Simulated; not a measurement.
## SrBeBr2F2: complex band structure

Aim: relax a made-up compound, SrBeBr2F2, and see how good a tunnel barrier it would be. It is built by putting Be for part of the Sr in the SrBrF structure of space group P4/nmm, with the volume rescaled by atomic radii. The parent structure comes from the Materials Project.

Calculated with an electronic-structure code; LDA DFT, plane waves, PAW files, in the first sound run; inputs show where later runs differ.

Most raw output is cut from this account.

The structure was built from a prototype and need not be the compound's stable phase.

### 1. The structure

The structure is tetragonal, space group P4mm (No. 99). The conventional cell has a = 3.864 Å, b = 3.864 Å, c = 6.753 Å, α = 90.00°, β = 90.00°, γ = 90.00°. Nearest to Be lie 4 F at 2.30 Å. Nearest to Sr lie 4 F at 2.30 Å and 6 Br at 2.95 to 3.62 Å. Nearest to Br lie 4 Be at 2.95 Å and 2 Sr at 3.13 to 3.62 Å. Nearest to Br lie 4 Sr at 2.95 Å. Nearest to F lie 2 Be at 2.30 Å and 2 Sr at 2.30 Å. It derives from SrBrF. Be for part of the Sr in the SrBrF structure of space group P4/nmm. Farther neighbours and most contacts between anions are not listed.

### 2. Cell and atoms at rest

The substituted atoms don't fit the parent's cell, so cell and atoms relax together. A small smearing keeps the run stable in case the gap closes on the way.

Contents of input.yaml:

```yaml
crystal:
  lattice:
    - [3.8642724162, 0.0, 0.0]
    - [0.0, 3.8642724162, 0.0]
    - [0.0, 0.0, 6.7530707773]
  atoms:
    - { symbol: Be, position: [0.0, 0.5, 0.81510162] }
    - { symbol: Sr, position: [0.5, 0.0, 0.18489838] }
    - { symbol: Br, position: [0.5, 0.0, 0.64895357] }
    - { symbol: Br, position: [0.0, 0.5, 0.35104643] }
    - { symbol: F, position: [0.5, 0.5, 0.0] }
    - { symbol: F, position: [0.0, 0.0, 0.0] }
kpoints:
  mp_grid: { grid: [6, 6, 4] }
scf:
  occupations: { method: gaussian, width: 0.03 }
hamiltonian:
  xc: lda
output:
  forces: true
  stress: true
relax:
  f_tol: 0.02
  max_steps: 60
  cell: {}
```

Command:

```console
> dft run input.yaml --threads 2 --pin off --max-ram 4096MiB --backend cpu --events-out ev --progress --plain --runs-dir out
```

Wall time 57 s (2 threads of Arm Neoverse V2, shared host); peak memory 0.36 GiB; 1.8 min of CPU time.

The steps of the relaxation:

| step | energy less that of the first step (eV) | largest force component (eV/Å) | pressure (GPa) | volume (Å³) |
| --- | --- | --- | --- | --- |
| 1 | 0.0000 | 1.6398 | 0.68 | 100.84 |
| 2 | -0.4395 | 0.8312 | -0.64 | 100.37 |
| 3 | -0.7313 | 0.7869 | 0.60 | 97.56 |
| 4 | -0.9618 | 0.2305 | 1.74 | 96.77 |
| 5 | -0.9922 | 0.1674 | -0.76 | 100.58 |
| 6 | -0.9987 | 0.1384 | 0.19 | 99.57 |
| 7 | -1.0003 | 0.1313 | 0.22 | 99.68 |
| 8 | -1.0009 | 0.0099 | -0.04 | 99.91 |
| 9 | -1.0010 | 0.0079 | 0.00 | 99.87 |
| 10* | -1.0582 | 0.0093 | 0.69 | 99.87 |
| 11 | -1.0811 | 0.0163 | 0.18 | 101.37 |
| 12 | -1.0850 | 0.0510 | 0.03 | 102.03 |
| 13 | -1.0850 | 0.0111 | 0.00 | 102.27 |
| 14* | -1.0959 | 0.0109 | 0.16 | 102.27 |
| 15 | -1.0963 | 0.0058 | 0.03 | 102.75 |
| 16 | -1.0960 | 0.0017 | 0.00 | 102.89 |
| 17* | -1.0976 | 0.0020 | 0.00 | 102.89 |
| 18 | -1.0975 | 0.0012 | 0.00 | 102.95 |
| 19* | -1.0976 | 0.0012 | 0.00 | 102.95 |

Relaxation steps marked * repeat the geometry before them on a plane-wave basis chosen anew for their cell, so energy and pressure can jump there.

Forces are held to the 8 operations that the run works with; a distortion that breaks them can't arise in this run.

| cell as run | before | after | change |
| --- | --- | --- | --- |
| a (Å) | 3.864 | 3.558 | -7.9 % |
| b (Å) | 3.864 | 3.558 | -7.9 % |
| c (Å) | 6.753 | 8.130 | +20.4 % |
| volume (Å³/atom) | 16.81 | 17.16 | +2.1 % |

The atoms that moved most (Å, as changes of fractional coordinates times the final cell):

| atom | dx | dy | dz | length |
| --- | --- | --- | --- | --- |
| Be1 | 0.000 | 0.000 | 0.407 | 0.407 |
| F5 | 0.000 | 0.000 | -0.261 | 0.261 |
| F6 | 0.000 | 0.000 | -0.261 | 0.261 |
| Br3 | 0.000 | 0.000 | 0.230 | 0.230 |
| Sr2 | 0.000 | 0.000 | -0.131 | 0.131 |
| Br4 | 0.000 | 0.000 | 0.016 | 0.016 |

This step gave:

```yaml
free_energy: -10514.7331 eV
fermi_energy: 7.280 eV
pressure: 0.003879 GPa
```

The largest force component on a free atom ends at 0.0012 eV/Å.

### 3. Band edges

The energy window and the wavevectors of the next steps follow from the band edges, so these are searched first, off the mesh as well.

Contents of input.yaml:

```yaml
crystal:
  lattice:
    - [3.5584933854, 0.0, 0.0]
    - [0.0, 3.5584933854, 0.0]
    - [0.0, 0.0, 8.1299921982]
  atoms:
    - { symbol: Be, position: [0.0, 0.5, 0.8651328733] }
    - { symbol: Sr, position: [0.5, 0.0, 0.1687610317] }
    - { symbol: Br, position: [0.5, 0.0, 0.6772099543] }
    - { symbol: Br, position: [0.0, 0.5, 0.3530569239] }
    - { symbol: F, position: [0.5, 0.5, -0.0320803916] }
    - { symbol: F, position: [0.0, 0.0, -0.0320803916] }
kpoints:
  mp_grid: { grid: [6, 6, 4] }
  band_path: { path: [VBM, CBM], npoints: 30 }
scf:
  occupations: { method: fixed }
hamiltonian:
  xc: lda
output:
  eigenvalues: true
  write_potential: true
  write_density: true
  volumetric_format: npy
```

Run time: 15 s. Hardware: 2 threads; peak memory 0.33 GiB.

Numbers from this step:

| Quantity | Value |
| --- | --- |
| Fermi energy | 6.545 eV |
| gap on the k-mesh | 1.470 eV |
| gap on path | 1.470 eV, by band count; negative where bands overlap |
| direct gap on path | 2.439 eV |
| edge places on path | 0, 0.8829 1/A along the path |

Electronic bands along the path, in eV, zero at the Fermi level (highest filled level under fixed occupations); v1 is the highest filled band, c1 the lowest empty one:

| point | v4 | v3 | v2 | v1 | c1 | c2 | c3 | c4 |
| --- | --- | --- | --- | --- | --- | --- | --- | --- |
| VBM | -2.31 | -2.04 | -1.06 | 0.00 | 3.25 | 4.08 | 4.67 | 5.98 |
| halfway | -2.84 | -2.42 | -1.39 | -1.06 | 2.89 | 4.53 | 4.58 | 5.98 |
| CBM | -3.10 | -2.23 | -2.23 | -0.97 | 1.47 | 5.10 | 5.11 | 5.61 |

The searched edges give 1.47 eV, as on the mesh.

### 4. Complex bands

This step: LDA DFT, plane waves, PAW files; complex bands by layer matching along the plane's normal.

The same crystal is laid in a cell whose first two vectors span the (001) plane (indices of the standard conventional cell, whose axes can be ordered otherwise than in the bulk input). At fixed energy and wavevector in the plane the solver finds all kz, real and complex. A few wavevectors are listed, (0, 0), (-0.5, -0.5) and (0, -0.5) in units of the plane's reciprocal vectors; the slowest state needn't be among them.

Contents of input.yaml:

```yaml
crystal:
  lattice:
    - [3.558493385, 0.0, 0.0]
    - [0.0, 3.558493385, 0.0]
    - [0.0, 0.0, 8.129992198]
  atoms:
    - { symbol: Be, position: [0.0, 0.5, 0.8651328733] }
    - { symbol: Sr, position: [0.5, 0.0, 0.1687610317] }
    - { symbol: Br, position: [0.5, 0.0, 0.6772099543] }
    - { symbol: Br, position: [0.0, 0.5, 0.3530569239] }
    - { symbol: F, position: [0.5, 0.5, 0.9679196084] }
    - { symbol: F, position: [0.0, 0.0, 0.9679196084] }
kpoints:
  mp_grid: { grid: [6, 6, 4] }
scf:
  occupations: { method: fixed }
hamiltonian:
  xc: lda
output:
  eigenvalues: true
  transmission:
    leads: [[0, 0]]
    kpoints: [[0.0, 0.0], [-0.5, -0.5], [0.0, -0.5]]
    e_range: [-1.0, 2.47]
    de: 0.09
```

Run time: 13 s. Hardware: 2 threads; peak memory 0.39 GiB.

This step gave:

```
level to which the leads are filled                       : 0.7348 eV from the Fermi level
decay constant at the filling level, zone centre          : 0.2641 Å⁻¹
decay constant at the filling level, slowest listed point : 0.2641 Å⁻¹
```

K parallel (0, 0); values up to 1.5 1/Å, a degenerate pair printed once or twice; energies at which all values exceed this have no row. The Im kz of the slowest decaying states by energy, zero at the highest filled level on the SCF mesh:

| energy (eV) | decay 1 (Å⁻¹) | decay 2 (Å⁻¹) | decay 3 (Å⁻¹) | decay 4 (Å⁻¹) |
| --- | --- | --- | --- | --- |
| -1.00 | 0.141 | 0.516 | 0.810 | 1.04 |
| -0.82 | 0.187 | 0.488 | 0.795 | 1.03 |
| -0.64 | 0.217 | 0.431 | 0.779 | 1.01 |
| -0.46 | 0.238 | 0.257 | 0.763 | 1.000 |
| -0.28 | 0.253 | 0.377 | 0.747 | 0.985 |
| -0.10 | 0.263 | 0.493 | 0.730 | 0.969 |
| -0.01 | 0.267 | 0.528 | 0.722 | 0.961 |
| 0.17 | 0.272 | 0.580 | 0.704 | 0.944 |
| 0.35 | 0.273 | 0.618 | 0.687 | 0.927 |
| 0.53 | 0.270 | 0.648 | 0.669 | 0.908 |
| 0.71 | 0.264 | 0.650 | 0.673 | 0.888 |
| 0.89 | 0.254 | 0.631 | 0.693 | 0.867 |
| 1.07 | 0.238 | 0.612 | 0.711 | 0.845 |
| 1.25 | 0.216 | 0.593 | 0.726 | 0.820 |
| 1.43 | 0.185 | 0.573 | 0.739 | 0.794 |
| 1.52 | 0.164 | 0.564 | 0.745 | 0.779 |
| 1.70 | 0.100 | 0.544 | 0.748 | 0.756 |
| 1.88 | 0.524 | 0.713 | 0.765 | 1.34 |
| 2.06 | 0.504 | 0.670 | 0.773 | 1.33 |
| 2.24 | 0.484 | 0.617 | 0.780 | 1.32 |
| 2.42 | 0.463 | 0.541 | 0.786 | 1.30 |

K parallel (-0.5, -0.5); values up to 1.5 1/Å, a degenerate pair printed once or twice; energies at which all values exceed this have no row. Table of Im kz of the slowest decaying states by energy, zero at the highest filled level on the SCF mesh:

| energy (eV) | decay 1 (Å⁻¹) | decay 2 (Å⁻¹) | decay 3 (Å⁻¹) |
| --- | --- | --- | --- |
| -1.00 | 0.511 | 0.551 | - |
| -0.91 | 0.212 | 0.507 | 0.561 |
| -0.73 | 0.348 | 0.499 | 0.578 |
| -0.64 | 0.383 | 0.495 | 0.586 |
| -0.55 | 0.409 | 0.490 | 0.593 |
| -0.37 | 0.448 | 0.478 | 0.605 |
| -0.28 | 0.463 | 0.472 | 0.611 |
| -0.19 | 0.465 | 0.476 | 0.616 |
| -0.10 | 0.457 | 0.488 | 0.621 |
| -0.01 | 0.449 | 0.498 | 0.626 |
| 0.08 | 0.441 | 0.507 | 0.630 |
| 0.17 | 0.432 | 0.516 | 0.634 |
| 0.26 | 0.422 | 0.523 | 0.637 |
| 0.44 | 0.4 | 0.536 | 0.643 |
| 0.53 | 0.388 | 0.542 | 0.646 |
| 0.62 | 0.374 | 0.548 | 0.648 |
| 0.80 | 0.344 | 0.557 | 0.652 |
| 0.89 | 0.326 | 0.561 | 0.653 |
| 0.98 | 0.306 | 0.565 | 0.655 |
| 1.16 | 0.255 | 0.572 | 0.656 |
| 1.25 | 0.221 | 0.575 | 0.657 |
| 1.34 | 0.176 | 0.578 | 0.657 |
| 1.52 | 0.583 | 0.657 | - |
| 1.61 | 0.585 | 0.656 | - |
| 1.70 | 0.587 | 0.655 | - |
| 1.79 | 0.125 | 0.589 | 0.654 |
| 1.97 | 0.204 | 0.593 | 0.651 |
| 2.06 | 0.227 | 0.594 | 0.650 |
| 2.15 | 0.244 | 0.595 | 0.648 |
| 2.33 | 0.268 | 0.598 | 0.643 |
| 2.42 | 0.277 | 0.599 | 0.640 |

K parallel (0, -0.5); values up to 1.5 1/Å, a degenerate pair printed once or twice; energies at which all values exceed this have no row. Im kz of the slowest decaying states against energy, zero at the highest filled level on the SCF mesh:

| energy (eV) | decay 1 (Å⁻¹) | decay 2 (Å⁻¹) | decay 3 (Å⁻¹) | decay 4 (Å⁻¹) |
| --- | --- | --- | --- | --- |
| -1.00 | 0.131 | 0.811 | 0.845 | 0.853 |
| -0.73 | 0.264 | 0.797 | 0.806 | 0.869 |
| -0.55 | 0.305 | 0.756 | 0.803 | 0.876 |
| -0.28 | 0.344 | 0.662 | 0.797 | 0.883 |
| -0.01 | 0.197 | 0.369 | 0.79 | 0.887 |
| 0.26 | 0.385 | 0.634 | 0.782 | 0.887 |
| 0.44 | 0.392 | 0.690 | 0.776 | 0.887 |
| 0.71 | 0.398 | 0.737 | 0.765 | 0.884 |
| 0.98 | 0.399 | 0.753 | 0.763 | 0.880 |
| 1.16 | 0.397 | 0.744 | 0.775 | 0.876 |
| 1.43 | 0.391 | 0.730 | 0.787 | 0.870 |
| 1.70 | 0.380 | 0.713 | 0.793 | 0.862 |
| 1.97 | 0.364 | 0.695 | 0.796 | 0.853 |
| 2.15 | 0.350 | 0.681 | 0.796 | 0.847 |
| 2.42 | 0.322 | 0.659 | 0.794 | 0.837 |

At the listed wavevectors the last open channel is at -1.00 eV and the next at +1.52 eV on the grid, wider than the gap, since narrow bands can fall between grid energies. At +0.71 eV, the grid energy nearest the filling level (the middle of the gap on the SCF mesh), the slowest state at the listed wavevectors decays with κ = 0.264 Å⁻¹, its amplitude falling by e over 3.8 Å. Through 1 nm of this crystal that state's transmission falls by exp(−2 × 0.264 Å⁻¹ × 10 Å) = 0.0051.

### 5. Band edges at another level

This step: PBEsol DFT, plane waves, PAW files.

The edges again with PBEsol, at the same atoms.

Contents of input.yaml:

```yaml
crystal:
  lattice:
    - [3.5584933854, 0.0, 0.0]
    - [0.0, 3.5584933854, 0.0]
    - [0.0, 0.0, 8.1299921982]
  atoms:
    - { symbol: Be, position: [0.0, 0.5, 0.8651328733] }
    - { symbol: Sr, position: [0.5, 0.0, 0.1687610317] }
    - { symbol: Br, position: [0.5, 0.0, 0.6772099543] }
    - { symbol: Br, position: [0.0, 0.5, 0.3530569239] }
    - { symbol: F, position: [0.5, 0.5, -0.0320803916] }
    - { symbol: F, position: [0.0, 0.0, -0.0320803916] }
kpoints:
  mp_grid: { grid: [6, 6, 4] }
  band_path: { path: [VBM, CBM], npoints: 30 }
scf:
  occupations: { method: fixed }
hamiltonian:
  xc: pbesol
output:
  eigenvalues: true
```

It took 15 s on 2 threads; peak memory 0.34 GiB.

Numbers from this step:

| Item | Value |
| --- | --- |
| free energy | -10662.9903 eV |
| Fermi energy | 6.721 eV |
| gap on the k-mesh | 1.507 eV |
| gap on path | 1.507 eV, by band count; negative where bands overlap |
| direct gap on path | 2.472 eV |
| edge places on path | 0, 0.8828 1/A along the path |

Electronic bands along the path, in eV, zero at the Fermi level (highest filled level under fixed occupations); v1 is the highest filled band, c1 the lowest empty one:

| point | v4 | v3 | v2 | v1 | c1 | c2 | c3 | c4 |
| --- | --- | --- | --- | --- | --- | --- | --- | --- |
| VBM | -2.31 | -2.05 | -1.05 | 0.00 | 3.34 | 4.15 | 4.76 | 6.05 |
| halfway | -2.84 | -2.42 | -1.39 | -1.06 | 2.94 | 4.63 | 4.67 | 6.08 |
| CBM | -3.10 | -2.23 | -2.23 | -0.97 | 1.51 | 5.20 | 5.20 | 5.73 |

The searched edges give 1.51 eV, as on the mesh.

Between step 3 and this run (PBEsol) the value for the gap on the k-mesh moves from 1.47 eV to 1.51 eV.

### 6. Complex bands at another level

This step: PBEsol DFT, plane waves, PAW files; complex bands by layer matching along the plane's normal.

The complex bands at that level, over its own gap, at (0, 0) and (-0.5, -0.5).

Contents of input.yaml:

```yaml
crystal:
  lattice:
    - [3.558493385, 0.0, 0.0]
    - [0.0, 3.558493385, 0.0]
    - [0.0, 0.0, 8.129992198]
  atoms:
    - { symbol: Be, position: [0.0, 0.5, 0.8651328733] }
    - { symbol: Sr, position: [0.5, 0.0, 0.1687610317] }
    - { symbol: Br, position: [0.5, 0.0, 0.6772099543] }
    - { symbol: Br, position: [0.0, 0.5, 0.3530569239] }
    - { symbol: F, position: [0.5, 0.5, 0.9679196084] }
    - { symbol: F, position: [0.0, 0.0, 0.9679196084] }
kpoints:
  mp_grid: { grid: [6, 6, 4] }
scf:
  occupations: { method: fixed }
hamiltonian:
  xc: pbesol
output:
  eigenvalues: true
  transmission:
    leads: [[0, 0]]
    kpoints: [[0.0, 0.0], [-0.5, -0.5]]
    e_range: [-1.0, 2.51]
    de: 0.09
```

It took 10 s on 2 threads; peak memory 0.39 GiB.

This step gave:

| Quantity | Value |
| --- | --- |
| level to which the leads are filled | 0.7534 eV from the Fermi level |
| decay constant at the filling level, zone centre | 0.2705 Å⁻¹ |
| decay constant at the filling level, slowest listed point | 0.2705 Å⁻¹ |

K parallel (0, 0); values up to 1.5 1/Å, a degenerate pair printed once or twice; energies at which all values exceed this have no row. Im kz of the slowest decaying states against energy, zero at the highest filled level on the SCF mesh:

| energy (eV) | decay 1 (Å⁻¹) | decay 2 (Å⁻¹) | decay 3 (Å⁻¹) | decay 4 (Å⁻¹) |
| --- | --- | --- | --- | --- |
| -1.00 | 0.141 | 0.518 | 0.818 | 1.04 |
| -0.82 | 0.188 | 0.490 | 0.803 | 1.03 |
| -0.64 | 0.218 | 0.433 | 0.787 | 1.02 |
| -0.46 | 0.240 | 0.260 | 0.771 | 1.00 |
| -0.28 | 0.256 | 0.379 | 0.755 | 0.989 |
| -0.10 | 0.267 | 0.495 | 0.739 | 0.973 |
| -0.01 | 0.270 | 0.530 | 0.730 | 0.965 |
| 0.08 | 0.274 | 0.559 | 0.722 | 0.957 |
| 0.26 | 0.277 | 0.603 | 0.705 | 0.940 |
| 0.44 | 0.277 | 0.636 | 0.687 | 0.922 |
| 0.62 | 0.274 | 0.663 | 0.669 | 0.903 |
| 0.80 | 0.266 | 0.651 | 0.686 | 0.883 |
| 0.89 | 0.261 | 0.641 | 0.696 | 0.873 |
| 1.07 | 0.247 | 0.623 | 0.714 | 0.851 |
| 1.25 | 0.228 | 0.604 | 0.729 | 0.827 |
| 1.43 | 0.200 | 0.584 | 0.742 | 0.801 |
| 1.61 | 0.160 | 0.565 | 0.753 | 0.773 |
| 1.79 | 0.0885 | 0.546 | 0.741 | 0.763 |
| 1.97 | 0.526 | 0.705 | 0.772 | 1.34 |
| 2.15 | 0.507 | 0.661 | 0.779 | 1.33 |
| 2.33 | 0.487 | 0.606 | 0.786 | 1.32 |
| 2.51 | 0.467 | 0.524 | 0.791 | 1.30 |

K parallel (-0.5, -0.5); values up to 1.5 1/Å, a degenerate pair printed once or twice; energies at which all values exceed this have no row. Im kz of the slowest decaying states against energy, zero at the highest filled level on the SCF mesh:

| energy (eV) | decay 1 (Å⁻¹) | decay 2 (Å⁻¹) | decay 3 (Å⁻¹) |
| --- | --- | --- | --- |
| -1.00 | 0.514 | 0.552 | - |
| -0.91 | 0.208 | 0.511 | 0.562 |
| -0.73 | 0.349 | 0.503 | 0.579 |
| -0.64 | 0.384 | 0.499 | 0.587 |
| -0.55 | 0.410 | 0.494 | 0.594 |
| -0.37 | 0.450 | 0.482 | 0.607 |
| -0.28 | 0.465 | 0.476 | 0.613 |
| -0.19 | 0.469 | 0.478 | 0.618 |
| -0.01 | 0.454 | 0.500 | 0.628 |
| 0.08 | 0.446 | 0.510 | 0.632 |
| 0.17 | 0.437 | 0.518 | 0.636 |
| 0.35 | 0.418 | 0.533 | 0.642 |
| 0.44 | 0.407 | 0.539 | 0.645 |
| 0.53 | 0.395 | 0.545 | 0.648 |
| 0.71 | 0.368 | 0.555 | 0.653 |
| 0.80 | 0.353 | 0.560 | 0.654 |
| 0.98 | 0.316 | 0.568 | 0.657 |
| 1.07 | 0.294 | 0.572 | 0.658 |
| 1.16 | 0.269 | 0.575 | 0.659 |
| 1.34 | 0.198 | 0.581 | 0.660 |
| 1.43 | 0.140 | 0.584 | 0.660 |
| 1.52 | 0.586 | 0.660 | - |
| 1.70 | 0.590 | 0.659 | - |
| 1.79 | 0.0993 | 0.592 | 0.658 |
| 1.88 | 0.161 | 0.594 | 0.657 |
| 2.06 | 0.222 | 0.597 | 0.654 |
| 2.15 | 0.241 | 0.599 | 0.652 |
| 2.24 | 0.256 | 0.600 | 0.650 |
| 2.42 | 0.277 | 0.602 | 0.645 |
| 2.51 | 0.285 | 0.603 | 0.642 |

At the listed wavevectors the last open channel is at -1.00 eV and the next at +1.52 eV on the grid, wider than the gap, since narrow bands can fall between grid energies. At +0.71 eV, the grid energy nearest the filling level (the middle of the gap on the SCF mesh), the slowest state at the listed wavevectors decays with κ = 0.271 Å⁻¹, its amplitude falling by e over 3.7 Å; the first such run, plane (001), gave 0.264 Å⁻¹ over as many of its listed wavevectors.

(Part 1 of 2 ends here.)

[Logs are printed without paths, hosts, clocks, repeated set-up lines and the standing remarks that a program may print on its own settings, such as how far it seeks lower states.]

[Hosts, paths, dates, database ids (printed as entryN), source tags and the programs' standing remarks are cut or masked in the printed files.]
